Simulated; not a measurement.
# The 1T-CoBrI monolayer under a gate, part 2 of 2

Wanted: Fermi level and gate voltage of the 1T-CoBrI monolayer as it is charged.

Plane-wave DFT, LDA, built-in PAW.

So far. Step 10 (Gated layer, added electrons 6×10¹³ per cm²): Against the uncharged case this takes +4.30 V.

## (11) The series together

This step: plane-wave DFT, LDA, built-in PAW; charging by gates.

The potential behind each gate is read from every run and counted from the uncharged case.

Voltage on the gate against the layer's Fermi level, from the uncharged case. Table of gate voltage by added electrons:

```
added electrons (10¹³ per cm²)  gate voltage (V)
                        -11.00             -8.19
                         -7.00             -5.18
                         -4.00             -2.94
                         -2.00             -1.46
                         -1.00            -0.731
                          0.00                 0
                          2.00              1.45
                          6.00              4.30
```

Charge step over voltage step between neighbouring densities. Table of total capacitance by added electrons:

```
added electrons (10¹³ per cm²)  total capacitance (µF/cm²)
                         -9.00                        2.13
                         -5.50                        2.15
                         -3.00                        2.17
                         -1.50                        2.18
                         -0.50                        2.19
                          1.00                        2.21
                          4.00                        2.25
```

Work function of the face away from the gate. Table of work function of the far face by added electrons:

```
added electrons (1e13 /cm²)  work function of the far face (eV)
                     -11.00                                4.30
                      -7.00                                4.32
                      -4.00                                4.34
                      -2.00                                4.35
                      -1.00                                4.36
                       0.00                                4.36
                       2.00                                4.38
                       6.00                                4.40
```

The total moment by added electrons:

```
added electrons (1e13 /cm²)  total moment (μB)
                     -11.00              0.875
                      -7.00              0.920
                      -4.00              0.954
                      -2.00              0.977
                      -1.00              0.989
                       0.00              1.000
                       2.00               1.02
                       6.00               1.07
```

By hand: 10¹³ electrons per cm² are 0.001 e/Å², which by Gauss's law end a field of 0.181 V/Å. At 11×10¹³ holes per cm² the field towards a gate is 1.990 V/Å, which over the 5 Å from the outer atoms would drop 9.95 V; the run needs 8.19 V.

## (12) Varying the input: scf.convergence.dr2_threshold = 1e-11 and basis.xc_grid = 2

This step: plane-wave DFT, LDA, built-in PAW.

A run with a changed input: it repeats the earlier run at -1 × 10¹³ added electrons per cm² with scf.convergence.dr2_threshold from 1e-10 to 1e-11 and basis.xc_grid to 2.

File input.yaml:

```yaml
crystal:
  lattice:
    - [3.6278994476, 0.0, 0.0]
    - [-1.8139497238, 3.141853084, 0.0]
    - [0.0, 0.0, 35.4071145254]
  atoms:
    - { symbol: I, position: [0.6666666667, 0.3333333333, 0.4617716021], spin: 0.03 }
    - { symbol: Co, position: [0.0, 0.0, 0.5017067689], spin: 0.82 }
    - { symbol: Br, position: [0.3333333333, 0.6666666667, 0.5382283979], spin: 0.05 }
  periodic: [true, true, false]
  symmetry: { detect: true }
magnetization:
  spin_polarized: true
total_charge: 0.011398
kpoints:
  mp_grid: { grid: [48, 48, 1] }
hamiltonian:
  xc: lda
scf:
  occupations: { method: fermi_dirac, width: 0.02585 }
  convergence: { dr2_threshold: 1.0e-11 }
output:
  forces: true
  eigenvalues: true
  write_potential: true
  write_density: true
  volumetric_format: npy
external_charges:
  - { charge: 0, barrier: 10, axis: 3, height: 22.557, sigma: 0.25 }
  - { charge: -0.011398, axis: 3, height: 24.057, sigma: 0.5 }
basis:
  xc_grid: 2
```

Run with:

```bash
> dft run input.yaml --threads 8 --pin off --max-ram 12288MiB --backend cpu --events-out ev --progress --plain --runs-dir out
```

Wall time 1.7 min (8 threads of Intel Xeon 6975P-C (Granite Rapids), shared host); peak memory 3.4 GiB.

Numbers from this step:

| Item | Value |
| --- | --- |
| energy at zero smearing | -15112.6021 eV |
| total moment | 0.9886 μB |
| site moments | 0.03076, 0.8087, 0.05056 μB |
| potential beyond the upper barrier and gate, less the barrier, from the Fermi level | 5.793 eV |

```
                                                                                quantity  this run  earlier run  difference
                                                                       total moment (μB)    0.9886       0.9886    -3.4e-11
potential beyond the upper barrier and gate, less the barrier, from the Fermi level (eV)     5.793        5.792      1.0e-4
```

Nothing in the table moves by 0.01 in its unit. The run took 16 SCF cycles against 15.

## (13) Varying the input

Another changed input: it repeats the earlier run at -1 × 10¹³ added electrons per cm² with scf.occupations.width from 0.02585 removed and scf.occupations.method from fermi_dirac to tetrahedron.

input.yaml: that of step 12 with these lines changed.

```diff
@@ -19,4 +19,4 @@
 scf:
-  occupations: { method: fermi_dirac, width: 0.02585 }
-  convergence: { dr2_threshold: 1.0e-11 }
+  occupations: { method: tetrahedron }
+  convergence: { dr2_threshold: 1.0e-10 }
 output:
@@ -30,3 +30 @@
   - { charge: -0.011398, axis: 3, height: 24.057, sigma: 0.5 }
-basis:
-  xc_grid: 2
```

Run time: 2 min. Hardware: 8 threads; peak memory 3.3 GiB.

This step gave:

```
site moments                                                                        : 0.03076, 0.8086, 0.05025 μB
potential beyond the upper barrier and gate, less the barrier, from the Fermi level : 5.786 eV
```

```
                                                                                quantity  this run  earlier run  difference
                                                                       total moment (μB)    0.9886       0.9886      6.9e-6
potential beyond the upper barrier and gate, less the barrier, from the Fermi level (eV)     5.786        5.792     -0.0065
```

Nothing in the table moves by 0.01 in its unit. The run took 20 SCF cycles against 15.

## (14) Results

| Property | Result |
| --- | --- |
| gap with uncharged gates | none |
| gate voltage at 11×10¹³ holes per cm² | -8.19 V |
| gate voltage at 6×10¹³ electrons per cm² | +4.30 V |
| total capacitance near 9×10¹³ holes per cm² | 2.13 µF/cm² |

Putting 11×10¹³ holes per cm² on the layer takes -8.19 V on the gate; how far the Fermi level moves against the bands is taken for single layers without spin and with an even electron count alone. Plates 5 Å apart would give 1.77 µF/cm² in vacuum; the computed total runs from 2.1 to 2.25 µF/cm². A value over that of the plates means that the screening charge has its centre outside the outer atoms; a low density of states works the other way. The moment changes from 0.87 to 1.07 μB over the range of doping. Few carriers sample few k-points, so the slopes at the lowest densities depend on the mesh and on the temperature. The gates are charged sheets behind model barriers, not atoms. The magnetic order is the one reached from the typed start; other orders were not compared. Spin-orbit coupling is left out, which matters for the bands of elements this heavy.

[Logs are printed without paths, hosts, clocks, repeated set-up lines and the standing remarks that a program may print on its own settings, such as how far it seeks lower states.]

[Hosts, paths, dates, database ids (printed as entryN), source tags and the programs' standing remarks are cut or masked in the printed files.]

[Maps of the electrostatic potential energy from the program leave out the sawtooth potential of an applied field or a dipole correction, so their vacuum need not be flat; planar profiles and work functions include it.]
